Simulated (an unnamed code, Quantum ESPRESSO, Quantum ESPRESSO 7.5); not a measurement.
**Conductance against width: vacuum gaps between two Pb(111) faces**

Aim: how the conductance falls as the barrier grows, for vacuum gaps between two Pb(111) faces.

Calculated with Quantum ESPRESSO 7.5; plane-wave DFT, LDA, GBRV ultrasoft pseudopotentials (cross-check by the unnamed code with PAW datasets).

## 1. The starting structure

The cell holds 12 atoms: 12 Pb. Its edges and angles: a = 3.557 Å, b = 3.557 Å, c = 36.945 Å, α = 90.0°, β = 90.0°, γ = 60.0°. It derives from Pb. Regions: left lead, 6 atoms (6 Pb); right lead, 6 atoms (6 Pb). The structure is stacked along c, and the current runs across the ab planes.

## 2. SCF with pw.x, 5 Å

One periodic cell holds a stretch of lead, the junction and more lead; the atoms stay as built.

The input, j0.scf.in:

```
&control
  prefix = 'j0.scf'
  outdir = './out'
  pseudo_dir = './pseudo'
  calculation = 'scf'
  tprnfor = .true.
/
&system
  ibrav = 0
  nat = 12
  ntyp = 1
  ecutwfc = 40
  ecutrho = 200
  occupations = 'smearing'
  smearing = 'mv'
  degauss = 0.01
/
&electrons
  conv_thr = 1e-07
  mixing_beta = 0.25
  electron_maxstep = 120
  mixing_mode = 'local-TF'
/
ATOMIC_SPECIES
  Pb  207.2000  pb_lda_v1.uspp.F.UPF
CELL_PARAMETERS angstrom
  3.55674710936833 0.00000000000000 0.00000000000000
  1.77837355468417 3.08023335154985 0.00000000000000
  0.00000000000000 0.00000000000000 36.94479039426199
ATOMIC_POSITIONS crystal
  Pb  0.000000000000 0.000000000000 0.000000000000
  Pb  0.333333333000 0.333333333000 0.078605720131
  Pb  0.666666667000 0.666666667000 0.157211440262
  Pb  0.000000000000 0.000000000000 0.235817160393
  Pb  0.333333333000 0.333333333000 0.314422880523
  Pb  0.666666667000 0.666666667000 0.393028600654
  Pb  0.000000000000 0.000000000000 0.528365679215
  Pb  0.333333333000 0.333333333000 0.606971399346
  Pb  0.666666667000 0.666666667000 0.685577119477
  Pb  0.000000000000 0.000000000000 0.764182839607
  Pb  0.333333333000 0.333333333000 0.842788559738
  Pb  0.666666667000 0.666666667000 0.921394279869
K_POINTS automatic
  8 8 1 0 0 0
```

Launch:

```sh
> OMP_NUM_THREADS=1 mpirun -n 4 pw.x -nk 4 -in j0.scf.in > j0.scf.out
```

What it wrote:

```text
Program PWSCF v.7.5 starts
[citation notice left out]

     Parallel version (MPI & OpenMP), running on       4 processor cores
     Number of MPI processes:                 4
     Threads/MPI process:                     1

     MPI processes distributed on     1 nodes
[...]
Current dimensions of program PWSCF are:
     Max number of different atomic species (ntypx) = 10
     Max number of k-points (npk) =  40000
     Max angular momentum in pseudopotentials (lmaxx) =  4
     Message from routine setup:
     using ibrav=0 with symmetry is DISCOURAGED, use correct ibrav instead

     K-points division:     npool     =       4
     Subspace diagonalization in iterative solution of the eigenvalue problem:
     a serial algorithm will be used

     G-vector sticks info
     --------------------
     sticks:   dense  smooth     PW     G-vecs:    dense   smooth      PW
     Sum         625     499    151               130275    93515   16111

     Using Slab Decomposition

     bravais-lattice index     =            0
     lattice parameter (alat)  =       6.7213  a.u.
     unit-cell volume          =    2731.4070 (a.u.)^3
     number of atoms/cell      =           12
     number of atomic types    =            1
     number of electrons       =       168.00
     number of Kohn-Sham states=          101
     kinetic-energy cutoff     =      40.0000  Ry
     charge density cutoff     =     200.0000  Ry
     scf convergence threshold =      1.0E-07
     mixing beta               =       0.2500
     number of iterations used =            8  local-TF  mixing
     Exchange-correlation= SLA  PZ   NOGX NOGC
                           (   1   1   0   0   0   0   0)

     celldm(1)=   6.721278  celldm(2)=   0.000000  celldm(3)=   0.000000
     celldm(4)=   0.000000  celldm(5)=   0.000000  celldm(6)=   0.000000

     crystal axes: (cart. coord. in units of alat)
               a(1) = (   1.000000   0.000000   0.000000 )
               a(2) = (   0.500000   0.866025   0.000000 )
               a(3) = (   0.000000   0.000000  10.387241 )

     reciprocal axes: (cart. coord. in units 2 pi/alat)
               b(1) = (  1.000000 -0.577350  0.000000 )
               b(2) = (  0.000000  1.154701  0.000000 )
               b(3) = (  0.000000  0.000000  0.096272 )

     PseudoPot. # 1 for Pb read from file:
     ./pseudo/pb_lda_v1.uspp.F.UPF
     Pseudo is Ultrasoft + core correction, Zval = 14.0
     Generated by new atomic code, or converted to UPF format
     Using radial grid of  899 points,  6 beta functions with:
                l(1) =   0
                l(2) =   0
                l(3) =   1
                l(4) =   1
                l(5) =   2
                l(6) =   2
     Q(r) pseudized with  6 coefficients,  rinner =    1.000   1.000   1.000
                                                       1.000   1.000

     atomic species   valence    mass     pseudopotential
     Pb               14.00   207.20000     Pb( 1.00)

      6 Sym. Ops. (no inversion) found

   Cartesian axes

     site n.     atom                  positions (alat units)
         1        Pb     tau(   1) = (   0.0000000   0.0000000   0.0000000  )
         2        Pb     tau(   2) = (   0.5000000   0.2886751   0.8164966  )
         3        Pb     tau(   3) = (   1.0000000   0.5773503   1.6329932  )
         4        Pb     tau(   4) = (   0.0000000   0.0000000   2.4494897  )
         5        Pb     tau(   5) = (   0.5000000   0.2886751   3.2659863  )
         6        Pb     tau(   6) = (   1.0000000   0.5773503   4.0824829  )
         7        Pb     tau(   7) = (   0.0000000   0.0000000   5.4882618  )
         8        Pb     tau(   8) = (   0.5000000   0.2886751   6.3047584  )
         9        Pb     tau(   9) = (   1.0000000   0.5773503   7.1212550  )
        10        Pb     tau(  10) = (   0.0000000   0.0000000   7.9377515  )
        11        Pb     tau(  11) = (   0.5000000   0.2886751   8.7542481  )
        12        Pb     tau(  12) = (   1.0000000   0.5773503   9.5707447  )

     number of k points=    10  Marzari-Vanderbilt smearing, width (Ry)=  0.0100
                       cart. coord. in units 2pi/alat
        k(    1) = (   0.0000000   0.0000000   0.0000000), wk =   0.0312500
        k(    2) = (   0.0000000   0.1443376   0.0000000), wk =   0.1875000
        k(    3) = (   0.0000000   0.2886751   0.0000000), wk =   0.1875000
        k(    4) = (   0.0000000   0.4330127   0.0000000), wk =   0.1875000
        k(    5) = (   0.0000000  -0.5773503   0.0000000), wk =   0.0937500
        k(    6) = (   0.1250000   0.2165064   0.0000000), wk =   0.1875000
        k(    7) = (   0.1250000   0.3608439   0.0000000), wk =   0.3750000
        k(    8) = (   0.1250000  -0.6495191   0.0000000), wk =   0.3750000
        k(    9) = (   0.2500000  -0.7216878   0.0000000), wk =   0.1875000
        k(   10) = (   0.2500000  -0.5773503   0.0000000), wk =   0.1875000

     Dense  grid:   130275 G-vectors     FFT dimensions: (  32,  32, 320)

     Smooth grid:    93515 G-vectors     FFT dimensions: (  27,  27, 288)

     Estimated max dynamical RAM per process >     298.29 MB

     Estimated total dynamical RAM >       1.07 GB

     Check: negative core charge=   -0.000009

     Initial potential from superposition of free atoms

     starting charge     167.9785, renormalised to     168.0000

     negative rho (up, down):  1.922E-01 0.000E+00
     Starting wfcs are  108 randomized atomic wfcs

     total cpu time spent up to now is        6.2 secs

     per-process dynamical memory:   171.4 Mb

     Self-consistent Calculation

     iteration #  1     ecut=    40.00 Ry     beta= 0.25
     Davidson diagonalization with overlap
     ethr =  1.00E-02,  avg # of iterations =  2.1

     Threshold (ethr) on eigenvalues was too large:
     Diagonalizing with lowered threshold

     Davidson diagonalization with overlap
     ethr =  6.95E-05,  avg # of iterations =  4.5

     negative rho (up, down):  1.916E-01 0.000E+00

     total cpu time spent up to now is       38.8 secs

     total energy              =   -1968.29517564 Ry
     estimated scf accuracy    <       0.12601037 Ry

     iteration #  2     ecut=    40.00 Ry     beta= 0.25
[...]
negative rho (up, down):  1.903E-01 0.000E+00

[...]
total energy              =   -1968.27806732 Ry
     estimated scf accuracy    <       0.08737436 Ry

     iteration #  3     ecut=    40.00 Ry     beta= 0.25
[...]
negative rho (up, down):  1.920E-01 0.000E+00

[...]
-7.5508  -7.5508  -7.5480  -7.5376  -7.5368  -7.5368  -7.5366  -7.5366
    -7.5295  -7.5294  -7.5264  -7.5257  -7.5177  -7.5177  -7.5146  -7.5146
    -7.5128  -7.5128  -7.5121  -7.5121  -7.4949  -7.4949  -7.4949  -7.4949
    -7.4914  -7.4914  -7.4911  -7.4911  -7.4303  -7.4303  -7.4293  -7.4293
    -7.4093  -7.4093  -7.4092  -7.4092  -7.4056  -7.4056  -7.3921  -7.3921
    -7.3832  -7.3832  -7.3647  -7.3647  -7.3303  -7.3303  -7.3188  -7.3188
    -7.3123  -7.3123  -7.2970  -7.2970  -2.0620  -1.9819  -1.8288  -1.6182
    -1.3793  -1.0575  -0.7166  -0.3136   0.0874   0.5199   0.8573   1.1342
     5.5584   6.0097   6.5012   7.4564   8.0331   9.3549   9.9268  11.5371
    12.0532  13.8634  14.2960  14.6514  14.6514  14.7102  14.7102  14.8260
    14.8260  14.9780  14.9780  15.1380  15.1380  15.3437  15.3437  15.5454
    15.5460  15.7566  15.7568  15.9231  15.9510

          k = 0.0000 0.1443 0.0000 ( 11655 PWs)   bands (ev):

    -7.5829  -7.5828  -7.5626  -7.5622  -7.5570  -7.5564  -7.5540  -7.5473
    -7.5469  -7.5380  -7.5337  -7.5311  -7.5282  -7.5281  -7.5264  -7.5198
    -7.5191  -7.5111  -7.5094  -7.5092  -7.5089  -7.5073  -7.5062  -7.4995
    -7.4964  -7.4916  -7.4885  -7.4858  -7.4848  -7.4842  -7.4825  -7.4780
    -7.4719  -7.4664  -7.4622  -7.4618  -7.4474  -7.4419  -7.4370  -7.4306
    -7.4240  -7.4183  -7.4127  -7.4107  -7.4082  -7.4026  -7.3955  -7.3902
    -7.3872  -7.3815  -7.3716  -7.3635  -7.3436  -7.3367  -7.3324  -7.3293
    -7.3192  -7.3173  -7.3105  -7.2949  -1.8093  -1.7294  -1.5768  -1.3673
    -1.1304  -0.8116  -0.4751  -0.0790   0.3138   0.7343   1.0598   1.3252
     5.8504   6.2850   6.7592   7.6834   8.2365   9.5051  10.0455  11.5006
    11.9811  12.3923  12.4770  12.6390  12.8127  13.0163  13.1759  13.4400
    13.6730  13.7847  13.8620  13.9105  14.0146  14.0440  14.2081  14.3359
    14.4417  14.5372  14.7128  14.7168  14.9403

          k = 0.0000 0.2887 0.0000 ( 11632 PWs)   bands (ev):

    -7.6250  -7.6236  -7.5985  -7.5911  -7.5861  -7.5675  -7.5619  -7.5549
    -7.5453  -7.5431  -7.5334  -7.5293  -7.5226  -7.5203  -7.5159  -7.5111
    -7.5095  -7.5078  -7.5035  -7.4986  -7.4968  -7.4912  -7.4874  -7.4825
    -7.4791  -7.4654  -7.4614  -7.4507  -7.4496  -7.4494  -7.4414  -7.4389
    -7.4305  -7.4208  -7.4200  -7.4162  -7.4121  -7.4071  -7.4014  -7.3977
    -7.3920  -7.3866  -7.3839  -7.3831  -7.3793  -7.3778  -7.3757  -7.3701
    -7.3697  -7.3682  -7.3617  -7.3605  -7.3594  -7.3564  -7.3541  -7.3420
    -7.3272  -7.3136  -7.3062  -7.2899  -1.0581  -0.9799  -0.8305  -0.6263
    -0.3977  -0.0914   0.2279   0.5987   0.9619   1.3404   1.6256   1.8529
     6.6734   7.0300   7.4382   8.1259   8.4591   8.8668   9.2719   9.4946
     9.5926   9.7331   9.9504  10.1144  10.4573  10.8446  10.9468  11.2482
    11.3327  11.6010  12.0569  12.5545  12.6453  12.7911  12.8141  13.0436
    13.1149  13.2997  13.6357  13.7870  13.9782

          k = 0.0000 0.4330 0.0000 ( 11672 PWs)   bands (ev):

    -7.6657  -7.6627  -7.6347  -7.6206  -7.6133  -7.5908  -7.5820  -7.5797
    -7.5775  -7.5706  -7.5537  -7.5514  -7.5490  -7.5415  -7.5385  -7.5339
    -7.5290  -7.5242  -7.5203  -7.5185  -7.5168  -7.5095  -7.4997  -7.4953
    -7.4903  -7.4809  -7.4703  -7.4609  -7.4560  -7.4254  -7.4045  -7.4029
    -7.3974  -7.3910  -7.3827  -7.3757  -7.3605  -7.3591  -7.3533  -7.3456
    -7.3437  -7.3410  -7.3378  -7.3358  -7.3327  -7.3263  -7.3217  -7.3203
    -7.3180  -7.3155  -7.3148  -7.3120  -7.3077  -7.3063  -7.3002  -7.2967
    -7.2949  -7.2943  -7.2885  -7.2772   0.1227   0.1934   0.3297   0.5116
     0.7120   0.9711   1.2409   1.5255   1.8165   2.0723   2.2748   2.4133
     6.4869   6.6079   6.8192   6.9731   7.0996   7.2118   7.3521   7.5923
     7.9720   8.2718   8.3868   8.7075   8.8412   9.0365   9.4342  10.1587
    10.7100  11.5338  11.6887  11.7782  11.7844  11.9292  11.9596  12.2003
    12.3679  12.4652  12.8174  13.1690  13.3221

          k = 0.0000-0.5774 0.0000 ( 11706 PWs)   bands (ev):

    -7.6822  -7.6784  -7.6488  -7.6315  -7.6237  -7.6049  -7.6026  -7.5926
    -7.5876  -7.5783  -7.5729  -7.5611  -7.5554  -7.5499  -7.5477  -7.5442
    -7.5418  -7.5327  -7.5316  -7.5283  -7.5272  -7.5161  -7.5116  -7.5025
    -7.4982  -7.4967  -7.4936  -7.4755  -7.4604  -7.4276  -7.4046  -7.3812
    -7.3806  -7.3802  -7.3677  -7.3541  -7.3441  -7.3411  -7.3316  -7.3272
    -7.3258  -7.3223  -7.3194  -7.3155  -7.3123  -7.3064  -7.2985  -7.2978
    -7.2967  -7.2934  -7.2884  -7.2849  -7.2805  -7.2804  -7.2771  -7.2679
    -7.2669  -7.2669  -7.2602  -7.2564   1.2315   1.2442   1.2928   1.3633
     1.4439   1.5670   1.7095   1.8758   2.0557   2.2398   2.3680   2.4727
     5.4811   5.6223   5.8553   6.1744   6.3853   6.4819   6.6120   6.8391
     6.9323   7.1260   7.2385   7.3016   9.8858   9.9592  10.2344  10.3944
    10.6348  10.7801  11.2135  11.3819  11.4789  11.4896  11.6558  11.8991
    12.0026  12.1662  12.5214  12.8749  13.0485

          k = 0.1250 0.2165 0.0000 ( 11671 PWs)   bands (ev):

    -7.5834  -7.5824  -7.5784  -7.5770  -7.5569  -7.5559  -7.5532  -7.5524
    -7.5441  -7.5410  -7.5314  -7.5309  -7.5196  -7.5195  -7.5168  -7.5144
    -7.5076  -7.5062  -7.5040  -7.5026  -7.4945  -7.4933  -7.4877  -7.4870
    -7.4810  -7.4785  -7.4687  -7.4599  -7.4591  -7.4577  -7.4538  -7.4499
    -7.4434  -7.4410  -7.4405  -7.4367  -7.4351  -7.4328  -7.4286  -7.4245
    -7.4137  -7.4075  -7.4044  -7.4011  -7.3919  -7.3910  -7.3886  -7.3767
    -7.3729  -7.3726  -7.3633  -7.3618  -7.3559  -7.3480  -7.3427  -7.3321
    -7.3208  -7.3174  -7.3132  -7.3010  -1.3067  -1.2278  -1.0770  -0.8707
    -0.6387  -0.3276  -0.0018   0.3787   0.7527   1.1469   1.4464   1.6875
     6.4136   6.8058   7.2357   8.0572   8.5278   9.5227   9.8851  10.6059
    10.7070  10.7382  10.8411  10.8488  10.9946  11.2491  11.3733  11.5664
    11.6398  11.8378  12.0294  12.6029  12.6223  12.7698  12.9224  13.0838
    13.3065  13.6251  13.6834  13.9155  13.9479

[...]
the Fermi energy is     9.4415 ev

!    total energy              =   -1968.28437194 Ry
     estimated scf accuracy    <       0.00000001 Ry
     smearing contrib. (-TS)   =      -0.00098421 Ry
     internal energy E=F+TS    =   -1968.28338772 Ry

     The total energy is F=E-TS. E is the sum of the following terms:
     one-electron contribution =    -770.54892250 Ry
     hartree contribution      =     503.86545241 Ry
     xc contribution           =    -756.92853272 Ry
     ewald contribution        =    -944.67138492 Ry

     convergence has been achieved in   9 iterations

     negative rho (up, down):  1.952E-01 0.000E+00

     Forces acting on atoms (cartesian axes, Ry/au):

     atom    1 type  1   force =     0.00000000    0.00000000    0.00015374
     atom    2 type  1   force =     0.00000000    0.00000000   -0.00090764
     atom    3 type  1   force =     0.00000000    0.00000000   -0.00005972
     atom    4 type  1   force =     0.00000000    0.00000000    0.00095765
     atom    5 type  1   force =     0.00000000    0.00000000    0.00816875
     atom    6 type  1   force =     0.00000000    0.00000000   -0.01589020
     atom    7 type  1   force =     0.00000000    0.00000000    0.01589151
     atom    8 type  1   force =     0.00000000    0.00000000   -0.00817636
     atom    9 type  1   force =     0.00000000    0.00000000   -0.00092701
     atom   10 type  1   force =     0.00000000    0.00000000    0.00004323
     atom   11 type  1   force =     0.00000000    0.00000000    0.00090375
     atom   12 type  1   force =     0.00000000    0.00000000   -0.00015769

     Total force =     0.025340     Total SCF correction =     0.000607

[...]
=------------------------------------------------------------------------------=
   JOB DONE.
=------------------------------------------------------------------------------=
```

Wall time 3.7 min (4 MPI ranks of Arm Neoverse N1, shared host); peak memory 1.3 GiB; 15 min of CPU time.

This step gave:

* free energy: -26779.8731 eV
* Fermi energy: 9.441 eV

The run needed 9 iterations to bring the estimated error under 1e-07 Ry; the largest force on any atom, held or free, is 0.41 eV/Å.

(Part 1 of 5 ends here.)

[Logs are printed without paths, hosts, clocks, repeated set-up lines and the standing remarks that a program may print on its own settings, such as how far it seeks lower states.]

[Hosts, paths, dates, database ids (printed as entryN), source tags and the programs' standing remarks are cut or masked in the printed files.]

[Maps of the electrostatic potential energy from the unnamed code leave out the sawtooth potential of an applied field or a dipole correction, so their vacuum need not be flat; planar profiles and work functions include it.]
